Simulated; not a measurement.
# Al(110) / 1 layer Rh(110) / Al(110): resistance against film thickness

Wanted: interface resistance and thickness dependence for Al(110) / 1 layer Rh(110) / Al(110).

Calculated with an electronic-structure code; plane-wave DFT, PBE, PAW files; ballistic transport by layer matching (Landauer), zero bias; PAW set soft_1, in the first sound run; inputs show where later runs differ.

Most raw output is cut from this account.

## (1) Set-up

The cell holds 14 atoms: 13 Al and 1 Rh. Its edges and angles: a = 2.862 Å, b = 4.048 Å, c = 19.792 Å, α = 90.0°, β = 90.0°, γ = 90.0°. It derives from Al and Rh. Regions: lead, 13 atoms (13 Al); films, 1 atom (1 Rh). The structure is stacked along c, and the current runs across the ab planes.

## (2) With 1 layer

The film is laid into the lead at the lead's in-plane lattice, and the cell closes on the lead's own image. The mesh across the current, 26×18, is finer than the density's, because channels open and close sharply across the zone. Energies from -1 to 1 eV in steps of 0.036 eV cover the slope of the Fermi function at 300 K, so the program can form a conductance.

The input, input.yaml:

```yaml
crystal:
  lattice:
    - [2.862347037, 0.0, 0.0]
    - [0.0, 4.04797, 0.0]
    - [0.0, 0.0, 19.7920998298]
  atoms:
    - { symbol: Al, position: [0.0, 0.0, 0.0361551713] }
    - { symbol: Al, position: [0.5, 0.5, 0.1084655138] }
    - { symbol: Al, position: [0.0, 0.0, 0.1807758564] }
    - { symbol: Al, position: [0.5, 0.5, 0.2530861989] }
    - { symbol: Al, position: [0.0, 0.0, 0.3253965415] }
    - { symbol: Al, position: [0.5, 0.5, 0.397706884] }
    - { symbol: Rh, position: [0.0, 0.0, 0.4638448287] }
    - { symbol: Al, position: [0.5, 0.5, 0.5299827734] }
    - { symbol: Al, position: [0.0, 0.0, 0.602293116] }
    - { symbol: Al, position: [0.5, 0.5, 0.6746034585] }
    - { symbol: Al, position: [0.0, 0.0, 0.7469138011] }
    - { symbol: Al, position: [0.5, 0.5, 0.8192241436] }
    - { symbol: Al, position: [0.0, 0.0, 0.8915344862] }
    - { symbol: Al, position: [0.5, 0.5, 0.9638448287] }
kpoints:
  mp_grid: { grid: [13, 9, 2] }
hamiltonian:
  xc: pbe
  pseudopotentials: { kind: paw, paw: { folder: soft_1 } }
scf:
  occupations: { method: fermi_dirac, width: 0.1 }
output:
  transmission: { leads: [[0, 1]], kmesh: [26, 18], e_range: [-1.0, 1.0], de: 0.036 }
  write_potential: true
  write_density: true
  volumetric_format: npy
  elf: true
```

On the command line:

```sh
$ dft run input.yaml --threads 4 --pin off --max-ram 8192MiB --backend cpu --events-out ev --progress --plain --runs-dir out
```

Wall time 3.4 min (4 threads of Intel Xeon Platinum 8488C (Sapphire Rapids), shared host); peak memory 0.93 GiB.

Numbers from this step:

```
free energy                                                                : -13392.3654 eV
energy at zero smearing                                                    : -13392.2741 eV
Fermi energy                                                               : 8.722 eV
cell area                                                                  : 11.59 Å²
step of the lead's potential                                               : 7.5 meV
ballistic conductance of the lead                                          : 1.45e15 S/m²
estimated errors of the lead's conductance                                 : 0, 7, 0 % (band edges, k-mesh, distance from neutral)
lead conductance per cell                                                  : 2.175 G₀
conductance of the junction                                                : 7.43e14 S/m²
junction conductance per cell                                              : 1.111 G₀
estimated errors of the junction's conductance                             : 0.1, 0, 6.1, 1.4, 0.1 % (energy step, band edges, k-mesh, leads' steps, distance from neutral)
area resistance that the stack adds (contact term taken off, spin by spin) : 0.6590 fΩ m²
```

Per spin. Table of transmission, zone mean by energy, zero at the Fermi level:

energy (eV), transmission, zone mean and a bar from the least value:
```
   -1.000       1.06 ####
   -0.892       1.08 ######
   -0.856       1.08 ######
   -0.820       1.06 ####
   -0.712       1.08 ######
   -0.640       1.08 ######
   -0.532       1.08 ######
   -0.424       1.06 ####
   -0.352       1.04 #
   -0.244       1.04 
   -0.136       1.05 ##
   -0.064       1.09 #######
    0.008       1.12 ############
    0.044       1.12 ############
    0.116       1.12 ############
    0.224       1.17 ####################
    0.332       1.20 #######################
    0.404       1.20 #########################
    0.440       1.21 #########################
    0.512       1.20 #######################
    0.620       1.19 ######################
    0.692       1.21 #########################
    0.800       1.20 ########################
    0.872       1.22 ###########################
    0.980       1.24 ##############################
```

Per spin. The open channels, zone mean, lead by energy, zero at the Fermi level:

| energy (eV) | open channels, zone mean, lead |
| --- | --- |
| -1.000 | 2.08 |
| -0.928 | 2.10 |
| -0.856 | 2.11 |
| -0.784 | 2.08 |
| -0.712 | 2.12 |
| -0.676 | 2.12 |
| -0.604 | 2.08 |
| -0.532 | 2.07 |
| -0.460 | 2.08 |
| -0.388 | 2.08 |
| -0.316 | 2.07 |
| -0.244 | 2.04 |
| -0.172 | 2.03 |
| -0.100 | 2.06 |
| -0.028 | 2.21 |
| 0.008 | 2.17 |
| 0.080 | 2.19 |
| 0.152 | 2.24 |
| 0.224 | 2.39 |
| 0.296 | 2.37 |
| 0.368 | 2.38 |
| 0.440 | 2.35 |
| 0.512 | 2.32 |
| 0.584 | 2.29 |
| 0.656 | 2.37 |
| 0.692 | 2.37 |
| 0.764 | 2.42 |
| 0.836 | 2.43 |
| 0.908 | 2.43 |
| 0.980 | 2.44 |

Transmission over k1 and k2. At 0.0080 eV from the Fermi level.

Ten even steps from '_' (0.00) to '@' (1.95):
```
______++--++**++++====----------====++++**++--++____
__##++====..******++====------====++******..====++##
__@@@@%%++++==####**++==========++**####==++++%%@@@@
**==@@%%##==++%%@@%%##**++++++**##%%@@%%++==##%%@@==
##--%%##**----++@@@@%%%%######%%%%@@@@++----**##%%--
****++****++::--##%%%%%%%%%%%%%%%%%%##--::++****++**
++++++++++++....**##%%@@@@@@@@@@%%##**....++++++++++
++++++++==**....##::==**%%%%%%**==::##....**==++++++
++++++++++**==++##%%@@@@@@@@@@@@@@%%##++==**++++++++
++++++++==**....##::==**%%%%%%**==::##....**==++++++
++++++++++++....**##%%@@@@@@@@@@%%##**....++++++++++
****++****++::--##%%%%%%%%%%%%%%%%%%##--::++****++**
##--%%##**----++@@@@%%%%######%%%%@@@@++----**##%%--
**==@@%%##==++%%@@%%##**++++++**##%%@@%%++==##%%@@==
__@@@@%%++++==####**++==========++**####==++++%%@@@@
__##++====..******++====------====++******..====++##
______++--++**++++====----------====++++**++--++____
__________****++++====----------====++++****________
```
Columns: k1 (b1) from -0.5 to 0.462; rows upwards: k2 (b2) from -0.5 to 0.444.

Open channels over k1 and k2. At 0.0080 eV from the Fermi level.

Ten even steps from '0' (0.00) to '9' (4.00):
```
50055575555555555555755500
09955275555555555555725599
09992225555555555555222999
95977227555555555557227795
95977227555555555557227795
99277722555555555552277729
57727722555777775552277277
55772725722777772275272775
55577755777777777775577755
55772725722777772275272775
57727722555777775552277277
99277722555555555552277729
95977227555555555557227795
95977227555555555557227795
09992225555555555555222999
09955275555555555555725599
50055575555555555555755500
00000955555555555555590000
```
Columns: k1 (b1) from -0.5 to 0.462; rows upwards: k2 (b2) from -0.5 to 0.444.

Valence density in the ca plane at fractional y = 0.000, with atoms of Al and Rh within 0.2 Å of it. It is the smooth field of the valence electrons, not physical close to the nuclei.

Ten steps, logarithmic in the rise over the least value, from '0' (0 e/Å³) to '9' (13 e/Å³), each cell a mean:
```
00011111000111100011236898621110011111000111
11111111111111111111124676421111111111111111
11110011111100111111112343211111111001111110
11110001111000111110011222110011111001111100
11110011111100111110011222110111111001111110
11111111111111111111113565311111111111111111
00111111001111110011125888521110011111100111
00011110000111100011237999632100001111000111
```
Columns run along c (16.0 Å, from fractional 0.03 to 0.83 of the cell), rows up along a (2.9 Å). Atoms in or near the plane, at fractional coordinates: Al at (0.04, 0.00), Al at (0.18, 0.00), Al at (0.33, 0.00), Rh at (0.46, 0.00), Al at (0.60, 0.00), Al at (0.75, 0.00).

Electrostatic potential energy in the ca plane at fractional y = 0.000, with atoms of Al and Rh within 0.2 Å of it. With pseudopotentials it is smooth inside the atoms' cores, unlike the true potential.

Values in eV, 5 rows by 16 columns, each cell a mean:
```
  2   3  -1   1   5  -1   0   5 -34 -24   3   2   0   1   2   1
 -1   9   6   0   9   4   1  10  -2   2   9  -1   7   8  -1   8
  7  10   9   7  11   9   7  11   9  10  11   7  10  10   7  10
 -5   7   3  -4   8   1  -3   9 -14  -6   7  -5   4   6  -5   6
  9   1  -1   7   3   0   4   4 -38 -28   2   8  -1   0   9   0
```
Columns run along c (16.0 Å, from fractional 0.03 to 0.83 of the cell; values clipped at the 3rd and 97th percentile), rows up along a (2.9 Å). Atoms in or near the plane, at fractional coordinates: Al at (0.04, 0.00), Al at (0.18, 0.00), Al at (0.33, 0.00), Rh at (0.46, 0.00), Al at (0.60, 0.00), Al at (0.75, 0.00).

ELF in the ca plane at fractional y = 0.000, with atoms of Al and Rh within 0.2 Å of it. It is the smooth field of the valence electrons, not physical close to the nuclei.

Ten even steps from '0' (0.08) to '9' (0.75), each cell a mean:
```
00167761001677610027526998525710027776000267
22465564224655652245424676324642256556423565
77653346776433577653222222223456775334677643
77642236776322467642222222222246764223687532
77642246886323577643222222222346774224687632
55654456556544665455323444223544566445655654
00266663002666620036425888525620036666200366
24067761230677604127536999526713217776041177
```
Columns run along c (16.0 Å, from fractional 0.03 to 0.83 of the cell), rows up along a (2.9 Å). Atoms in or near the plane, at fractional coordinates: Al at (0.04, 0.00), Al at (0.18, 0.00), Al at (0.33, 0.00), Rh at (0.46, 0.00), Al at (0.60, 0.00), Al at (0.75, 0.00).

The lead's potential steps by 7.5 meV from period to period, small in itself. The program estimates the junction's conductance to 6.1 % from the k-mesh, 0.1 % from the leads' distance from neutral and 1.4 % from their steps.

By hand: 1/G − 1/G_lead = 1/0.7427 − 1/1.454 = 0.659 fΩ m² with G in 10¹⁵ S/m².

## (3) With 3 layers, film layers 3

The stack now holds 3 film layers; the k-mesh follows the cell, and the energies span -0.27 to 0.27 eV.

System of this step: Al(110) / 3 layers Rh(110) / Al(110). The cell holds 16 atoms: 13 Al and 3 Rh. Cell: a = 2.862 Å, b = 4.048 Å, c = 22.166 Å, α = 90.0°, β = 90.0°, γ = 90.0°. It derives from Al and Rh. Regions: lead, 13 atoms (13 Al); films, 3 atoms (3 Rh). The structure is stacked along c, and the current runs across the ab planes.

The input, input.yaml:

```yaml
crystal:
  lattice:
    - [2.862347037, 0.0, 0.0]
    - [0.0, 4.04797, 0.0]
    - [0.0, 0.0, 22.1657880079]
  atoms:
    - { symbol: Al, position: [0.0, 0.0, 0.0322833891] }
    - { symbol: Al, position: [0.5, 0.5, 0.0968501673] }
    - { symbol: Al, position: [0.0, 0.0, 0.1614169456] }
    - { symbol: Al, position: [0.5, 0.5, 0.2259837238] }
    - { symbol: Al, position: [0.0, 0.0, 0.290550502] }
    - { symbol: Al, position: [0.5, 0.5, 0.3551172802] }
    - { symbol: Rh, position: [0.0, 0.0, 0.4141726499] }
    - { symbol: Rh, position: [0.5, 0.5, 0.4677166109] }
    - { symbol: Rh, position: [0.0, 0.0, 0.5212605719] }
    - { symbol: Al, position: [0.5, 0.5, 0.5803159415] }
    - { symbol: Al, position: [0.0, 0.0, 0.6448827198] }
    - { symbol: Al, position: [0.5, 0.5, 0.709449498] }
    - { symbol: Al, position: [0.0, 0.0, 0.7740162762] }
    - { symbol: Al, position: [0.5, 0.5, 0.8385830544] }
    - { symbol: Al, position: [0.0, 0.0, 0.9031498327] }
    - { symbol: Al, position: [0.5, 0.5, 0.9677166109] }
kpoints:
  mp_grid: { grid: [13, 9, 2] }
hamiltonian:
  xc: pbe
  pseudopotentials: { kind: paw, paw: { folder: soft_1 } }
scf:
  occupations: { method: fermi_dirac, width: 0.1 }
output:
  transmission:
    leads: [[0, 1]]
    kmesh: [26, 18]
    e_range: [-0.27, 0.27]
    de: 0.036
  write_potential: true
  write_density: true
  volumetric_format: npy
```

Wall time 2 min (4 threads); peak memory 1.2 GiB; 7.5 min of CPU time.

This step gave:

```yaml
free_energy: -26198.1905 eV
energy_at_zero_smearing: -26198.0495 eV
fermi_energy: 10.14 eV
step_of_the_lead_s_potential: 6.7 meV
lead_conductance_per_cell: 2.174 G₀
conductance_of_the_junction: 4.71e14 S/m²
junction_conductance_per_cell: 0.7038 G₀
estimated_errors_of_the_junction_s_conductance: 0.1, 0, 7.5, 4.2, 0.4 % (energy step, band edges, k-mesh, leads' steps, distance from neutral)
area_resistance_that_the_stack_adds_contact_term_taken_off_spin_by_spin: 1.437 fΩ m²
```

Per spin. Transmission, zone mean against energy, zero at the Fermi level:

| energy (eV) | transmission, zone mean |
| --- | --- |
| -0.270 | 0.725 |
| -0.234 | 0.711 |
| -0.198 | 0.683 |
| -0.162 | 0.683 |
| -0.126 | 0.662 |
| -0.090 | 0.657 |
| -0.054 | 0.689 |
| -0.018 | 0.689 |
| 0.018 | 0.725 |
| 0.054 | 0.717 |
| 0.090 | 0.729 |
| 0.126 | 0.728 |
| 0.162 | 0.731 |
| 0.198 | 0.759 |
| 0.234 | 0.777 |
| 0.270 | 0.803 |

The conductance of the junction is 4.7e14 S/m², 37 % under the 7.4e14 S/m² of the last finished run.

## (4) With 5 layers, k-mesh 13×9×1, film layers 5

The stack now holds 5 film layers; the k-mesh follows the cell, and the energies span -0.27 to 0.27 eV.

System of this step: Al(110) / 5 layers Rh(110) / Al(110). The cell holds 18 atoms: 13 Al and 5 Rh. Cell: a = 2.862 Å, b = 4.048 Å, c = 24.539 Å, α = 90.0°, β = 90.0°, γ = 90.0°. It derives from Al and Rh. Regions: lead, 13 atoms (13 Al); films, 5 atoms (5 Rh). The structure is stacked along c, and the current runs across the ab planes.

input.yaml, the sections that differ from step 3:

```yaml
crystal:
  lattice:
    - [2.862347037, 0.0, 0.0]
    - [0.0, 4.04797, 0.0]
    - [0.0, 0.0, 24.539476186]
  atoms:
    - { symbol: Al, position: [0.0, 0.0, 0.0291606371] }
    - { symbol: Al, position: [0.5, 0.5, 0.0874819112] }
    - { symbol: Al, position: [0.0, 0.0, 0.1458031854] }
    - { symbol: Al, position: [0.5, 0.5, 0.2041244596] }
    - { symbol: Al, position: [0.0, 0.0, 0.2624457337] }
    - { symbol: Al, position: [0.5, 0.5, 0.3207670079] }
    - { symbol: Rh, position: [0.0, 0.0, 0.3741099886] }
    - { symbol: Rh, position: [0.5, 0.5, 0.4224746757] }
    - { symbol: Rh, position: [0.0, 0.0, 0.4708393629] }
    - { symbol: Rh, position: [0.5, 0.5, 0.5192040501] }
    - { symbol: Rh, position: [0.0, 0.0, 0.5675687373] }
    - { symbol: Al, position: [0.5, 0.5, 0.6209117179] }
    - { symbol: Al, position: [0.0, 0.0, 0.6792329921] }
    - { symbol: Al, position: [0.5, 0.5, 0.7375542663] }
    - { symbol: Al, position: [0.0, 0.0, 0.7958755404] }
    - { symbol: Al, position: [0.5, 0.5, 0.8541968146] }
    - { symbol: Al, position: [0.0, 0.0, 0.9125180888] }
    - { symbol: Al, position: [0.5, 0.5, 0.9708393629] }
kpoints:
  mp_grid: { grid: [13, 9, 1] }
# hamiltonian, scf, output: as in step 3
```

Elapsed: 2.5 min, on 4 threads; peak memory 1.2 GiB.

This step gave:

- free energy: -39003.0696 eV
- energy at zero smearing: -39002.8616 eV
- Fermi energy: 11.35 eV
- step of the lead's potential: 10.1 meV
- ballistic conductance of the lead: 1.46e15 S/m²
- estimated errors of the lead's conductance: 0, 7.1, 0.1 % (band edges, k-mesh, distance from neutral)
- lead conductance per cell: 2.177 G₀
- conductance of the junction: 5.17e14 S/m²
- junction conductance per cell: 0.7732 G₀
- estimated errors of the junction's conductance: 0.2, 0.1, 8.6, 8.8, 0.4 % (energy step, band edges, k-mesh, leads' steps, distance from neutral)
- area resistance that the stack adds (contact term taken off, spin by spin): 1.247 fΩ m²

Per spin. The transmission, zone mean by energy, zero at the Fermi level:

| energy (eV) | transmission, zone mean |
| --- | --- |
| -0.270 | 0.726 |
| -0.234 | 0.750 |
| -0.198 | 0.750 |
| -0.162 | 0.740 |
| -0.126 | 0.738 |
| -0.090 | 0.747 |
| -0.054 | 0.769 |
| -0.018 | 0.773 |
| 0.018 | 0.783 |
| 0.054 | 0.771 |
| 0.090 | 0.765 |
| 0.126 | 0.754 |
| 0.162 | 0.775 |
| 0.198 | 0.776 |
| 0.234 | 0.790 |
| 0.270 | 0.805 |

The conductance of the junction is 5.2e14 S/m², 9.9 % over the 4.7e14 S/m² of the last finished run, no more than the error estimates, leads' steps apart, of 7.5 and 8.6 % together.

## (5) With 7 layers, k-mesh 13×9×1, film layers 7

The stack now holds 7 film layers; the k-mesh follows the cell, and the energies span -0.27 to 0.27 eV.

System of this step: Al(110) / 7 layers Rh(110) / Al(110). The cell holds 20 atoms: 13 Al and 7 Rh. Cell: a = 2.862 Å, b = 4.048 Å, c = 26.913 Å, α = 90.0°, β = 90.0°, γ = 90.0°. It derives from Al and Rh. Regions: lead, 13 atoms (13 Al); films, 7 atoms (7 Rh). The structure is stacked along c, and the current runs across the ab planes.

input.yaml, the sections that differ from step 4:

```yaml
crystal:
  lattice:
    - [2.862347037, 0.0, 0.0]
    - [0.0, 4.04797, 0.0]
    - [0.0, 0.0, 26.9131643642]
  atoms:
    - { symbol: Al, position: [0.0, 0.0, 0.0265887262] }
    - { symbol: Al, position: [0.5, 0.5, 0.0797661787] }
    - { symbol: Al, position: [0.0, 0.0, 0.1329436311] }
    - { symbol: Al, position: [0.5, 0.5, 0.1861210836] }
    - { symbol: Al, position: [0.0, 0.0, 0.2392985361] }
    - { symbol: Al, position: [0.5, 0.5, 0.2924759885] }
    - { symbol: Rh, position: [0.0, 0.0, 0.3411142232] }
    - { symbol: Rh, position: [0.5, 0.5, 0.38521324] }
    - { symbol: Rh, position: [0.0, 0.0, 0.4293122569] }
    - { symbol: Rh, position: [0.5, 0.5, 0.4734112738] }
    - { symbol: Rh, position: [0.0, 0.0, 0.5175102906] }
    - { symbol: Rh, position: [0.5, 0.5, 0.5616093075] }
    - { symbol: Rh, position: [0.0, 0.0, 0.6057083244] }
    - { symbol: Al, position: [0.5, 0.5, 0.654346559] }
    - { symbol: Al, position: [0.0, 0.0, 0.7075240115] }
    - { symbol: Al, position: [0.5, 0.5, 0.7607014639] }
    - { symbol: Al, position: [0.0, 0.0, 0.8138789164] }
    - { symbol: Al, position: [0.5, 0.5, 0.8670563689] }
    - { symbol: Al, position: [0.0, 0.0, 0.9202338213] }
    - { symbol: Al, position: [0.5, 0.5, 0.9734112738] }
# kpoints, hamiltonian, scf, output: as in step 4
```

Elapsed: 4 min, on 4 threads; peak memory 1.4 GiB.

Numbers from this step:

```
free energy                                                                : -51808.1093 eV
energy at zero smearing                                                    : -51807.8438 eV
Fermi energy                                                               : 12.29 eV
step of the lead's potential                                               : 8.5 meV
ballistic conductance of the lead                                          : 1.45e15 S/m²
estimated errors of the lead's conductance                                 : 0, 7, 0.3 % (band edges, k-mesh, distance from neutral)
lead conductance per cell                                                  : 2.169 G₀
conductance of the junction                                                : 4.66e14 S/m²
junction conductance per cell                                              : 0.6964 G₀
estimated errors of the junction's conductance                             : 0.2, 0, 8.1, 10.9, 5.4 % (energy step, band edges, k-mesh, leads' steps, distance from neutral)
area resistance that the stack adds (contact term taken off, spin by spin) : 1.458 fΩ m²
```

Per spin. The transmission, zone mean by energy, zero at the Fermi level:

| energy (eV) | transmission, zone mean |
| --- | --- |
| -0.270 | 0.632 |
| -0.234 | 0.613 |
| -0.198 | 0.631 |
| -0.162 | 0.634 |
| -0.126 | 0.620 |
| -0.090 | 0.608 |
| -0.054 | 0.631 |
| -0.018 | 0.665 |
| 0.018 | 0.720 |
| 0.054 | 0.758 |
| 0.090 | 0.832 |
| 0.126 | 0.847 |
| 0.162 | 0.841 |
| 0.198 | 0.814 |
| 0.234 | 0.782 |
| 0.270 | 0.815 |

The conductance of the junction is 4.7e14 S/m², 9.9 % under the 5.2e14 S/m² of the last finished run, no more than the error estimates, leads' steps apart, of 8.6 and 8.1 % together. The estimate from the leads' steps, 11 %, is larger still.

(Continued in part 2 of 2.)

[Logs are printed without paths, hosts, clocks, repeated set-up lines and the standing remarks that a program may print on its own settings, such as how far it seeks lower states.]

[Hosts, paths, dates, database ids (printed as entryN), source tags and the programs' standing remarks are cut or masked in the printed files.]
